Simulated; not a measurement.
# A SrO/KF heterostructure: alignment and tunnelling, part 4 of 4

Is the second crystal in SrO/KF a barrier for electrons, for holes, or both? The lead is SrO rock salt(001) and the layer set into it KF rock salt(001), on a common net of side 3.677 Å (+0.0 % and -4.1 % against typed lattice constants near PBE's). Layer spacings come from each crystal relaxed along the normal on that net, and the joins take the mean spacing. The first steps treat the bulk crystals alone. LDA has lattice constants of its own, so the true strain differs.

LDA DFT, plane waves, PAW files (the session's first sound run).

So far. Step 9 (T(E) of the stack, stack SrO 7 / KF 4, barrier …): At the listed wavevectors the lead's channels close after +0.02 eV and open again at +3.06 eV (grid energies). At +3.26 eV, 0.2 eV over the upper of these grid energies, the mean transmission is 6.2e-7, and at -0.18 eV it is 0.0020. In the worse lead the potential repeats within 4.1 meV, which the program lets pass.

### Step 12. Band offsets

This step: Band offsets by the line-up of averaged potentials, LDA DFT, plane waves, PAW files.

The middles of both crystals in the thickest stack are taken as bulk-like. The averaged potential there ties each bulk run's band edges to one scale.

align.yaml

```yaml
offset:
  left: { bulk: { run: SrO.run }, window: [5.644, 10.645], period: 2.5003 }
  right: { bulk: { run: KF.run }, window: [21.175, 25.454], period: 2.5749 }
  interface: { run: b5.run, axis: 3 }
```

Run with:

```console
$ dft align-bands align.yaml -- --threads 4 --pin off
```

Numbers of over 12 decimals in the logs are rounded to 6 here.

What it wrote:

```text
valence offset -2.946 eV, conduction offset +0.383 eV (right less left)
  left: levels by lda on the potential of lda; from 5.64 to 10.64 Å its average varies by 0.0011 eV and climbs by +0.0000; the bulk's density to 0.00 %
  right: levels by lda on the potential of lda; from 21.18 to 25.45 Å its average varies by 0.0048 eV and climbs by -0.0035; the bulk's density to 0.00 %
  line-up +3.9142 eV
```

Run time: 0.08 s. Hardware: 4 threads of Intel Xeon 6975P-C (Granite Rapids), shared host.

This step gave:

* valence-band offset: -2.946 eV
* conduction-band offset: 0.3830 eV
* line-up of the mean potentials: 3.914 eV
* climb of the potential across the left window: 3.36e-6 eV
* climb of the potential across the right window: -0.003467 eV

The valence offset is -2.95 eV. Inside the windows the averaged potential varies by 0.0048 eV at most, within the program's limit of 0.03 eV. By hand: the valence edge lies +5.501 eV from the mean potential in the first crystal and -1.360 eV in the second, and the means differ by +3.914 eV across the join, so the offset is (-1.360) − (+5.501) + (+3.914) = -2.946 eV.

### Step 13. The alignment as a diagram

This step: Band alignment, LDA DFT, plane waves, PAW files.

No new run: the edges on one scale.

Band alignment, in eV, zero at the valence edge of the left side:

|  | conduction bottom | valence top |
| --- | --- | --- |
| SrO (LDA) | 2.95 | 0.00 |
| KF (LDA) | 3.34 | -2.95 |

### Step 14. Relaxing the interfaces

This step: LDA DFT, plane waves, PAW files.

The stack is relaxed at a fixed cell, since the spacings at the joins were only estimated. The total length stays as laid. The atoms in the middle of the lead are held.

input.yaml

```yaml
crystal:
  lattice:
    - [3.677, 0.0, 0.0]
    - [0.0, 3.677, 0.0]
    - [0.0, 0.0, 30.3767989894]
  atoms:
    - { symbol: O, position: [0.0, 0.0, 0.0] }
    - { symbol: Sr, position: [0.5, 0.5, 0.0] }
    - { symbol: O, position: [0.5, 0.5, 0.0823103197] }
    - { symbol: Sr, position: [0.0, 0.0, 0.0823103197] }
    - { symbol: O, position: [0.0, 0.0, 0.1646206395] }
    - { symbol: Sr, position: [0.5, 0.5, 0.1646206395] }
    - { symbol: O, position: [0.5, 0.5, 0.2469309592] }
    - { symbol: Sr, position: [0.0, 0.0, 0.2469309592] }
    - { symbol: O, position: [0.0, 0.0, 0.3292412789] }
    - { symbol: Sr, position: [0.5, 0.5, 0.3292412789] }
    - { symbol: O, position: [0.5, 0.5, 0.4115515986] }
    - { symbol: Sr, position: [0.0, 0.0, 0.4115515986] }
    - { symbol: O, position: [0.0, 0.0, 0.4938619184] }
    - { symbol: Sr, position: [0.5, 0.5, 0.4938619184] }
    - { symbol: F, position: [0.5, 0.5, 0.5773998544] }
    - { symbol: K, position: [0.0, 0.0, 0.5773998544] }
    - { symbol: F, position: [0.0, 0.0, 0.6621654068] }
    - { symbol: K, position: [0.5, 0.5, 0.6621654068] }
    - { symbol: F, position: [0.5, 0.5, 0.7469309592] }
    - { symbol: K, position: [0.0, 0.0, 0.7469309592] }
    - { symbol: F, position: [0.0, 0.0, 0.8316965116] }
    - { symbol: K, position: [0.5, 0.5, 0.8316965116] }
    - { symbol: F, position: [0.5, 0.5, 0.9164620639] }
    - { symbol: K, position: [0.0, 0.0, 0.9164620639] }
kpoints:
  mp_grid: { grid: [8, 8, 1] }
scf:
  occupations: { method: fixed }
  max_iter: 120
hamiltonian:
  xc: lda
relax:
  f_tol: 0.03
  max_steps: 40
  constraints: [{ sites: [2, 3, 4, 5, 6, 7, 8, 9, 10, 11] }]
output:
  forces: true
```

Run with:

```console
$ dft run input.yaml --threads 4 --pin off --max-ram 10240MiB --backend cpu --events-out ev --progress --plain --runs-dir out
```

What it wrote:

```text
[...]
Crystal: 24 atoms, lattice volume = 410.704 Å³
Basis set: ecut = 420 eV, 8053 PW (Γ)
Bands: 120, of which v1, the nominal top of the filled ones, is band 96 counted from 1 (95 counted from 0)
Symmetry: 16 space group operations
[...]
k-points: 15 of 64
[...]
SCF iter   1: F=—  HF=-39483.421080 eV  |F-HF|=—  |Δ(HF+E_count)|=         —  Δρ=1.67e-2  dr2=1.04e0  ethr=1.77e-3  ⟨swp⟩=7.8  Hψ=7589  notcnv=0  defer=303
[...]
SCF iter   7: F=-39483.163081 eV  HF=-39483.163092 eV  |F-HF|=1.06e-5  |Δ(HF+E_count)|=   1.15e-5  Δρ=5.99e-5  dr2=1.40e-5  ethr=1.17e-8  ⟨swp⟩=5.0  Hψ=6098  notcnv=0
SCF 1 converged in 7 iterations: F = -39483.163081 eV  dr2 = 1.40e-5
[...]
relax step   1: F+E_penalty+E_count = -39483.16308097 eV  Δ(F+E_penalty+E_count) = +0.000e0 eV  max|allowed force component| = 3.929e-1 eV/Å  Δτ_max = 0.0000 Å  (7 SCF iters, dr2 threshold 2.25e-5 eV, accepted)
[...]
SCF iter   6: F=-39483.173902 eV  HF=-39483.173906 eV  |F-HF|=3.86e-6  |Δ(HF+E_count)|=   1.36e-5  Δρ=4.76e-5  dr2=9.63e-6  ethr=5.03e-9  ⟨swp⟩=5.0  Hψ=6314  notcnv=0
SCF 2 converged in 6 iterations: F = -39483.173902 eV  dr2 = 9.63e-6
[...]
relax step   2: F+E_penalty+E_count = -39483.17390225 eV  Δ(F+E_penalty+E_count) = -1.082e-2 eV  max|allowed force component| = 3.086e-1 eV/Å  Δτ_max = 0.0708 Å  (6 SCF iters, dr2 threshold 9.65e-6 eV, accepted)
SCF iter   1: F=—  HF=-39483.208828 eV  |F-HF|=—  |Δ(HF+E_count)|=         —  Δρ=2.74e-3  dr2=3.45e-2  ethr=2.19e-4  ⟨swp⟩=5.6  Hψ=3473  notcnv=0  defer=325
[...]
SCF iter   6: F=-39483.194984 eV  HF=-39483.194985 eV  |F-HF|=9.03e-7  |Δ(HF+E_count)|=   2.37e-6  Δρ=2.30e-5  dr2=2.10e-6  ethr=3.10e-9  ⟨swp⟩=4.3  Hψ=5285  notcnv=0
SCF 3 converged in 6 iterations: F = -39483.194984 eV  dr2 = 2.10e-6
relax step   3: F+E_penalty+E_count = -39483.19498381 eV  Δ(F+E_penalty+E_count) = -2.108e-2 eV  max|allowed force component| = 7.447e-2 eV/Å  Δτ_max = 0.0309 Å  (6 SCF iters, dr2 threshold 5.95e-6 eV, accepted)
[...]
relax step   4: F+E_penalty+E_count = -39483.19554674 eV  Δ(F+E_penalty+E_count) = -5.629e-4 eV  max|allowed force component| = 5.312e-2 eV/Å  Δτ_max = 0.0094 Å  (7 SCF iters, accepted)
SCF iter   1: F=—  HF=-39483.196933 eV  |F-HF|=—  |Δ(HF+E_count)|=         —  Δρ=3.99e-4  dr2=8.13e-4  ethr=6.66e-6  ⟨swp⟩=4.5  Hψ=3020  notcnv=0  defer=330
[...]
SCF iter   6: F=-39483.195964 eV  HF=-39483.195965 eV  |F-HF|=4.81e-8  |Δ(HF+E_count)|=   6.72e-8  Δρ=4.59e-6  dr2=7.68e-8  ethr=5.21e-11  ⟨swp⟩=5.0  Hψ=5419  notcnv=0
SCF 5 converged in 6 iterations: F = -39483.195964 eV  dr2 = 7.68e-8
relax step   5: F+E_penalty+E_count = -39483.19596450 eV  Δ(F+E_penalty+E_count) = -4.178e-4 eV  max|allowed force component| = 4.705e-3 eV/Å  Δτ_max = 0.0067 Å  (6 SCF iters, accepted)
SCF converged after 6 iterations
Free energy (F): -39483.195964 eV
[...]
Internal energy: -39483.195964 eV  (E = F + TS)
E sigma→0 (E₀):  -39483.195964 eV
Fermi energy:    6.532175 eV
[...]
--- Forces (eV/Å), atoms counted from 1 ---
  atom   1  O     -0.00000000     0.00000000     0.00126856
  atom   2  Sr     0.00000000     0.00000000     0.00470514
  atom   3  O      0.00000000     0.00000000    -0.12024329
  atom   4  Sr     0.00000000     0.00000000     0.10345213
  atom   5  O      0.00000000     0.00000000     0.03244078
  atom   6  Sr     0.00000000     0.00000000     0.00663237
  atom   7  O      0.00000000     0.00000000     0.00000000
  atom   8  Sr    -0.00000000     0.00000000     0.00000000
  atom   9  O      0.00000000     0.00000000    -0.03244078
  atom  10  Sr     0.00000000     0.00000000    -0.00663237
  atom  11  O      0.00000000     0.00000000     0.12024329
  atom  12  Sr     0.00000000     0.00000000    -0.10345213
  atom  13  O     -0.00000000     0.00000000    -0.00126856
  atom  14  Sr     0.00000000     0.00000000    -0.00470514
  atom  15  F      0.00000000     0.00000000     0.00330870
  atom  16  K      0.00000000     0.00000000    -0.00034711
  atom  17  F      0.00000000     0.00000000     0.00085663
  atom  18  K      0.00000000     0.00000000    -0.00271621
  atom  19  F      0.00000000    -0.00000000     0.00000000
  atom  20  K      0.00000000     0.00000000     0.00000000
  atom  21  F      0.00000000     0.00000000    -0.00085663
  atom  22  K      0.00000000     0.00000000     0.00271621
  atom  23  F      0.00000000     0.00000000    -0.00330870
  atom  24  K      0.00000000     0.00000000     0.00034711
  max |Σ_I F_I| component: 9.97e-18 eV/Å
--- Relaxed structure (5 steps of the walk, 5 accepted, 0 SCFs on fresh bases) ---
  F+E_penalty+E_count = -39483.19596450 eV   max|allowed force component| = 4.705e-3 eV/Å
  atoms:
    - { symbol: O, position: [0, 0, 0.00160432] }
    - { symbol: Sr, position: [0.5, 0.5, 0.000792021] }
    - { symbol: O, position: [0.5, 0.5, 0.082310] }
    - { symbol: Sr, position: [0.0, 0.0, 0.082310] }
    - { symbol: O, position: [0.0, 0.0, 0.164621] }
    - { symbol: Sr, position: [0.5, 0.5, 0.164621] }
    - { symbol: O, position: [0.5, 0.5, 0.246931] }
    - { symbol: Sr, position: [0.0, 0.0, 0.246931] }
    - { symbol: O, position: [0.0, 0.0, 0.329241] }
    - { symbol: Sr, position: [0.5, 0.5, 0.329241] }
    - { symbol: O, position: [0.5, 0.5, 0.411552] }
    - { symbol: Sr, position: [0.0, 0.0, 0.411552] }
    - { symbol: O, position: [0, 0, 0.492258] }
    - { symbol: Sr, position: [0.5, 0.5, 0.493070] }
    - { symbol: F, position: [0.5, 0.5, 0.576103] }
    - { symbol: K, position: [0, 0, 0.578077] }
    - { symbol: F, position: [0, 0, 0.662862] }
    - { symbol: K, position: [0.5, 0.5, 0.662181] }
    - { symbol: F, position: [0.5, 0.5, 0.746931] }
    - { symbol: K, position: [0, 0, 0.746931] }
    - { symbol: F, position: [0, 0, 0.831000] }
    - { symbol: K, position: [0.5, 0.5, 0.831681] }
    - { symbol: F, position: [0.5, 0.5, 0.917759] }
    - { symbol: K, position: [0, 0, 0.915785] }
```

Elapsed: 27 s, on 4 threads; peak memory 1.5 GiB.

Step by step:

| step | energy less that of the first step (eV) | largest force component (eV/Å) |
| --- | --- | --- |
| 1 | 0.0000 | 0.3929 |
| 2 | -0.0108 | 0.3086 |
| 3 | -0.0319 | 0.0745 |
| 4 | -0.0325 | 0.0531 |
| 5 | -0.0329 | 0.0047 |

Forces are held to the 16 operations that the run works with; a distortion that breaks them can't arise in this run.

The atoms that moved most (Å):

| atom | dx | dy | dz | length |
| --- | --- | --- | --- | --- |
| O13 | 0.000 | 0.000 | -0.049 | 0.049 |
| O1 | 0.000 | 0.000 | 0.049 | 0.049 |
| F23 | 0.000 | 0.000 | 0.039 | 0.039 |
| F15 | 0.000 | 0.000 | -0.039 | 0.039 |
| Sr14 | 0.000 | 0.000 | -0.024 | 0.024 |
| Sr2 | 0.000 | 0.000 | 0.024 | 0.024 |
| F21 | 0.000 | 0.000 | -0.021 | 0.021 |
| F17 | 0.000 | 0.000 | 0.021 | 0.021 |

Numbers from this step:

| Quantity | Value |
| --- | --- |
| free energy | -39483.1960 eV |
| Fermi energy | 6.532 eV |

The largest force component on a free atom ends at 0.0047 eV/Å.

### Step 15. T(E) with relaxed joins, stack SrO 7 / KF 5, barrier thickness 12.84 Å

This step: LDA DFT, plane waves, PAW files; ballistic transmission by layer matching, the first crystal as both leads.

T(E) again on the relaxed positions.

input.yaml

```yaml
crystal:
  lattice:
    - [3.677, 0.0, 0.0]
    - [0.0, 3.677, 0.0]
    - [0.0, 0.0, 30.3767989894]
  atoms:
    - { symbol: O, position: [0.0, 0.0, 0.0016043206] }
    - { symbol: Sr, position: [0.5, 0.5, 0.0007920211] }
    - { symbol: O, position: [0.5, 0.5, 0.0823103197] }
    - { symbol: Sr, position: [0.0, 0.0, 0.0823103197] }
    - { symbol: O, position: [0.0, 0.0, 0.1646206395] }
    - { symbol: Sr, position: [0.5, 0.5, 0.1646206395] }
    - { symbol: O, position: [0.5, 0.5, 0.2469309592] }
    - { symbol: Sr, position: [0.0, 0.0, 0.2469309592] }
    - { symbol: O, position: [0.0, 0.0, 0.3292412789] }
    - { symbol: Sr, position: [0.5, 0.5, 0.3292412789] }
    - { symbol: O, position: [0.5, 0.5, 0.4115515986] }
    - { symbol: Sr, position: [0.0, 0.0, 0.4115515986] }
    - { symbol: O, position: [0.0, 0.0, 0.4922575978] }
    - { symbol: Sr, position: [0.5, 0.5, 0.4930698973] }
    - { symbol: F, position: [0.5, 0.5, 0.5761032112] }
    - { symbol: K, position: [0.0, 0.0, 0.5780768656] }
    - { symbol: F, position: [0.0, 0.0, 0.6628618427] }
    - { symbol: K, position: [0.5, 0.5, 0.6621813881] }
    - { symbol: F, position: [0.5, 0.5, 0.7469309592] }
    - { symbol: K, position: [0.0, 0.0, 0.7469309592] }
    - { symbol: F, position: [0.0, 0.0, 0.8310000757] }
    - { symbol: K, position: [0.5, 0.5, 0.8316805303] }
    - { symbol: F, position: [0.5, 0.5, 0.9177587071] }
    - { symbol: K, position: [0.0, 0.0, 0.9157850528] }
kpoints:
  mp_grid: { grid: [8, 8, 1] }
scf:
  occupations: { method: fixed }
  max_iter: 120
hamiltonian:
  xc: lda
output:
  eigenvalues: true
  dos: null
  transmission:
    leads: [[6, 8]]
    kpoints: [[0.0, 0.0]]
    e_range: [-1.5, 5.0]
    de: 0.08
  write_potential: true
  write_density: true
  volumetric_format: npy
checkpoint:
  write: relaxed.run
  compress: false
  write_wavefunctions: false
```

What it wrote:

```text
[...]
Crystal: 24 atoms, lattice volume = 410.704 Å³
Basis set: ecut = 420 eV, 8053 PW (Γ)
Bands: 120, of which v1, the nominal top of the filled ones, is band 96 counted from 1 (95 counted from 0)
Symmetry: 16 space group operations
[...]
k-points: 15 of 64
[...]
SCF iter   1: F=—  HF=-39483.465404 eV  |F-HF|=—  |Δ(HF+E_count)|=         —  Δρ=1.69e-2  dr2=1.09e0  ethr=1.77e-3  ⟨swp⟩=6.2  Hψ=7050  notcnv=0  defer=305
[...]
SCF iter  10: F=-39483.195964 eV  HF=-39483.195965 eV  |F-HF|=7.63e-8  |Δ(HF+E_count)|=   5.34e-9  Δρ=4.96e-6  dr2=8.62e-8  ethr=5.21e-11  ⟨swp⟩=16.6  Hψ=10315  notcnv=0
SCF 1 converged in 10 iterations: F = -39483.195964 eV  dr2 = 8.62e-8
[...]
transmission: 9 of 54 steps passed
transmission: 13 of 54 steps passed
[...]
transmission: 54 of 54 steps passed
SCF converged after 10 iterations
Free energy (F): -39483.195964 eV
[...]
Internal energy: -39483.195964 eV  (E = F + TS)
E sigma→0 (E₀):  -39483.195964 eV
Fermi energy:    6.532174 eV
[...]
--- Band table (eV; the first three rows and the last of 15) ---
  k-point 0: bands = [... 92 lower, 6.4548, 6.4548, 6.4710, 6.4710, 9.6284, 9.6454, 9.8224, 10.1433, ... 20 higher]
  k-point 1: bands = [... 92 lower, 6.2337, 6.2993, 6.3126, 6.4391, 9.9684, 10.0453, 10.2262, 10.4743, ... 20 higher]
  k-point 2: bands = [... 92 lower, 5.9672, 6.0947, 6.1289, 6.3622, 10.7754, 11.1105, 11.2198, 11.2723, ... 20 higher]
  k-point 14: bands = [... 92 lower, 6.3387, 6.3387, 6.3406, 6.5322, 9.8944, 9.8944, 10.3683, 10.3683, ... 20 higher]
--- Transmission ---
  basis      : 121 plane waves across, 54 finite elements along
  points     : 1, as listed
[...]
channels       : 0.000000e0 a spin
[...]
slowest decay  : 0.2564 /Å at (0.0000, 0.0000)
  junction   : crystal 0 to crystal 0, 8.53 to 36.40 Å
    transmission   : 0.000000e0 a spin
[...]
```

Wall time 14 s (4 threads); peak memory 1.5 GiB; 52 s of CPU time.

This step gave:

| Quantity | Value |
| --- | --- |
| gap on the k-mesh | 3.096 eV |
| potential step in the lower lead | 8.8 meV |

One spin. The transmission, mean over the listed wavevectors by energy, zero at the highest filled level on the SCF mesh:

| energy (eV) | transmission, mean over the listed wavevectors |
| --- | --- |
| -1.50 | 0 |
| -1.34 | 8.2e-6 |
| -1.18 | 2.1e-5 |
| -0.94 | 3.5e-5 |
| -0.78 | 4.3e-5 |
| -0.62 | 5.3e-5 |
| -0.46 | 6.9e-5 |
| -0.30 | 1.2e-4 |
| -0.06 | 4.2e-5 |
| 0.02 | 1.7e-5 |
| 0.10 | 0 |
| 0.26 | 0 |
| 0.42 | 0 |
| 0.58 | 0 |
| 0.74 | 0 |
| 0.98 | 0 |
| 1.14 | 0 |
| 1.30 | 0 |
| 1.46 | 0 |
| 1.62 | 0 |
| 1.86 | 0 |
| 2.02 | 0 |
| 2.18 | 0 |
| 2.34 | 0 |
| 2.50 | 0 |
| 2.74 | 0 |
| 2.90 | 0 |
| 3.06 | 1.9e-8 |
| 3.22 | 1.8e-7 |
| 3.38 | 5.6e-7 |
| 3.54 | 1.6e-6 |
| 3.78 | 7.9e-6 |
| 3.94 | 0.715 |
| 4.10 | 0.965 |
| 4.26 | 1.000 |
| 4.42 | 1.00 |
| 4.66 | 1.29 |
| 4.74 | 1.86 |
| 4.82 | 1.36 |
| 4.98 | 1.35 |

At the listed wavevectors the lead's channels close after +0.02 eV and open again at +3.06 eV (grid energies). At +3.26 eV, 0.2 eV over the upper of these grid energies, the mean transmission is 2.5e-7, and at -0.18 eV it is 1.1e-4. In the worse lead the potential repeats within 8.8 meV, which the program lets pass.

### Step 16. Band offsets on the relaxed joins

This step: Band offsets by the line-up of averaged potentials, LDA DFT, plane waves, PAW files.

The spacings at the joins set the interface dipole, so the alignment is repeated on the relaxed stack.

align.yaml

```yaml
offset:
  left: { bulk: { run: SrO.run }, window: [5.644, 10.645], period: 2.5003 }
  right: { bulk: { run: KF.run }, window: [21.175, 25.454], period: 2.5749 }
  interface: { run: relaxed.run, axis: 3 }
```

Run with:

```console
$ dft align-bands align.yaml -- --threads 4 --pin off
```

What it wrote:

```text
valence offset -3.461 eV, conduction offset -0.132 eV (right less left)
[...]
line-up +3.3989 eV
  of the cell's run: the potential's macroscopic average varies by 0.0870 eV from 21.175 to 25.454 Å, more than 0.03 eV: the crystal is too thin there to have an interior, or the window reaches out of it, or the period is not the layers'
```

The job ended after 0.08 s (4 threads).

This step gave:

```yaml
valence_band_offset: -3.461 eV
conduction_band_offset: -0.1323 eV
line_up_of_the_mean_potentials: 3.399 eV
climb_of_the_potential_across_the_left_window: -0.002527 eV
climb_of_the_potential_across_the_right_window: -0.02700 eV
```

The valence offset is -3.46 eV. The program warns that the averaged potential varies by up to 0.087 eV inside a window, over its limit of 0.03 eV, so these middles are not quite bulk-like. By hand: the valence edge lies +5.501 eV from the mean potential in the first crystal and -1.360 eV in the second, and the means differ by +3.399 eV across the join, so the offset is (-1.360) − (+5.501) + (+3.399) = -3.461 eV.

### Step 17. A check of the settings

This step: LDA DFT, plane waves, PAW files; ballistic transmission by layer matching, the first crystal as both leads; changed: output.transmission.kpoints = [[0, 0]], output.transmission.kmesh = [4, 4].

System of this step: SrO (7) / KF (1). The cell holds 16 atoms: 7 O, 7 Sr, 1 F and 1 K. Its edges and angles: a = 3.677 Å, b = 3.677 Å, c = 20.077 Å, α = 90.0°, β = 90.0°, γ = 90.0°. Regions: 0: SrO, 14 atoms (7 O and 7 Sr); 1: KF, 2 atoms (1 F and 1 K). The structure's axis is c.

The setting was drawn as a possible misstep, on purpose. Where the input is shown as a difference, that is against the step before, not the twin.

input.yaml

```yaml
crystal:
  lattice:
    - [3.677, 0.0, 0.0]
    - [0.0, 3.677, 0.0]
    - [0.0, 0.0, 20.0771744054]
  atoms:
    - { symbol: O, position: [0.0, 0.0, 0.0] }
    - { symbol: Sr, position: [0.5, 0.5, 0.0] }
    - { symbol: O, position: [0.5, 0.5, 0.1245356536] }
    - { symbol: Sr, position: [0.0, 0.0, 0.1245356536] }
    - { symbol: O, position: [0.0, 0.0, 0.2490713072] }
    - { symbol: Sr, position: [0.5, 0.5, 0.2490713072] }
    - { symbol: O, position: [0.5, 0.5, 0.3736069608] }
    - { symbol: Sr, position: [0.0, 0.0, 0.3736069608] }
    - { symbol: O, position: [0.0, 0.0, 0.4981426144] }
    - { symbol: Sr, position: [0.5, 0.5, 0.4981426144] }
    - { symbol: O, position: [0.5, 0.5, 0.622678268] }
    - { symbol: Sr, position: [0.0, 0.0, 0.622678268] }
    - { symbol: O, position: [0.0, 0.0, 0.7472139216] }
    - { symbol: Sr, position: [0.5, 0.5, 0.7472139216] }
    - { symbol: F, position: [0.5, 0.5, 0.8736069608] }
    - { symbol: K, position: [0.0, 0.0, 0.8736069608] }
kpoints:
  mp_grid: { grid: [8, 8, 1] }
scf:
  occupations: { method: fixed }
  max_iter: 120
hamiltonian:
  xc: lda
output:
  eigenvalues: true
  transmission:
    leads: [[6, 8]]
    kpoints: [[0, 0]]
    e_range: [-1.5, 5.0]
    de: 0.08
    kmesh: [4, 4]
  write_potential: true
  write_density: true
  volumetric_format: npy
```

Run with:

```console
$ dft run input.yaml --threads 4 --pin off --max-ram 10240MiB --backend cpu --events-out ev --progress --plain --runs-dir out
```

What it wrote:

```text
Error: inconsistent input (output.transmission.kmesh, output.transmission.kpoints): both name the wavevectors across the current: give one
```

Run time: 0.08 s. Hardware: 4 threads; peak memory 0.12 GiB.

The input was rejected at the start.

The program's message: “Error: inconsistent input (output.transmission.kmesh, output.transmission.kpoints): both name the wavevectors across the current: give one”

The change that led to it: output.transmission.kpoints = [[0, 0]] and output.transmission.kmesh = [4, 4].

### Step 18. Results

```json
{"valence-band offset (barrier less lead)": "-2.95 eV", "conduction-band offset (barrier less lead)": "0.383 eV", "valence-band offset, relaxed joins": "-3.46 eV", "conduction-band offset, relaxed joins": "-0.132 eV"}
```

**Reading.** On joins as laid the valence offset is -2.95 eV and the conduction offset +0.38 eV. The second crystal's gap straddles the lead's (type I), so it is a barrier for electrons and for holes. Relaxing the joins moves the cell's gap from 3.07 to 3.10 eV. The offsets join the lowest edges, whatever their valley, so carriers of one wavevector can meet a higher barrier. On relaxed joins the offsets are -3.46 and -0.13 eV, which changes the type of alignment. A semilocal functional narrows gaps, and that error enters the offsets. The transmission is the mean over the listed wavevectors alone, without spin-orbit coupling.

[Logs are printed without paths, hosts, clocks, repeated set-up lines and the standing remarks that a program may print on its own settings, such as how far it seeks lower states.]

[Hosts, paths, dates, database ids (printed as entryN), source tags and the programs' standing remarks are cut or masked in the printed files.]
